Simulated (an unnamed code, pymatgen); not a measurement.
# Powder pattern of MnAl₂

Space group P4/mmm (no. 123), a = 2.7054 Å, c = 6.0859 Å.

```csv
site,atom,x,y,z
1a,Mn,0,0,0
2h,Al,1/2,1/2,0.7206
```

The structure is made up (other elements in a known structure type) and was relaxed with DFT (PBEsol) in that symmetry; it need not be stable.

Give the powder pattern for Cu Kα1 X-rays, λ = 1.54056 Å, 2θ from 5° to 90° (lines of intensity 2 or more; no thermal factor).

| 2θ (°) | d (Å) | I | hkl |
| --- | --- | --- | --- |
| 14.543 | 6.0859 | 88.6 | 001 |
| 36.310 | 2.4721 | 71.8 | 101 |
| 44.630 | 2.0286 | 15.9 | 003 |
| 44.788 | 2.0219 | 100.0 | 102 |
| 47.489 | 1.9130 | 44.7 | 110 |
| 49.932 | 1.8250 | 13.0 | 111 |
| 56.666 | 1.6230 | 2.9 | 103 |
| 60.831 | 1.5215 | 7.7 | 004 |
| 67.208 | 1.3918 | 17.2 | 113 |
| 69.423 | 1.3527 | 13.5 | 200 |
| 71.372 | 1.3205 | 3.9 | 201 |
| 80.612 | 1.1908 | 13.1 | 114 |
| 80.950 | 1.1867 | 11.7 | 211 |
| 86.381 | 1.1254 | 8.3 | 203 |
| 86.493 | 1.1243 | 27.0 | 212 |
| 87.885 | 1.1100 | 11.2 | 105 |

The strongest lines are 102 at 44.79°, 001 at 14.54° and 101 at 36.31°. Calculated with pymatgen: kinematic powder X-ray diffraction, neutral independent atoms without anomalous dispersion, Lorentz-polarisation factor of an unpolarised beam without monochromator.

Intensity goes as |F|² × multiplicity × Lorentz-polarisation factor, with F = Σ f exp(−B s²) × Σ exp 2πi(hx + ky + lz) over the elements, s = sin θ/λ (f in electrons):

| hkl | s (Å⁻¹) | Mn: f·T × phase sum | Al: f·T × phase sum | abs F | m | LP | I |
| --- | --- | --- | --- | --- | --- | --- | --- |
| 102 | 0.247 | 17.43 × (1.00) | 8.47 × (1.87) | 33.2 | 8 | 11.2 | 100.0 |
| 003 | 0.246 | 17.45 × (1.00) | 8.48 × (1.05) | 26.4 | 2 | 11.3 | 15.9 |
| 110 | 0.261 | 16.97 × (1.00) | 8.29 × (2.00) | 33.6 | 4 | 9.8 | 44.7 |

For 102, |F| is 97 % of what all atoms in phase would give; for 003 it is 77 %.

Wall times of the underlying runs (MnAl2), all on 4 threads of Arm Neoverse V1, shared host:

| program | run | level | atoms | k-mesh | cutoff | wall time |
| --- | --- | --- | --- | --- | --- | --- |
| pymatgen | X-ray powder pattern | – | – | – | – | 1.4 s |
| unnamed code | cell relaxation | PBEsol, spin-polarised | 3 | 9×9×5 | 420 eV | 8.5 s |

[Logs are printed without paths, hosts, clocks, repeated set-up lines and the standing remarks that a program may print on its own settings, such as how far it seeks lower states.]

[A formula made up here can match a known compound.]
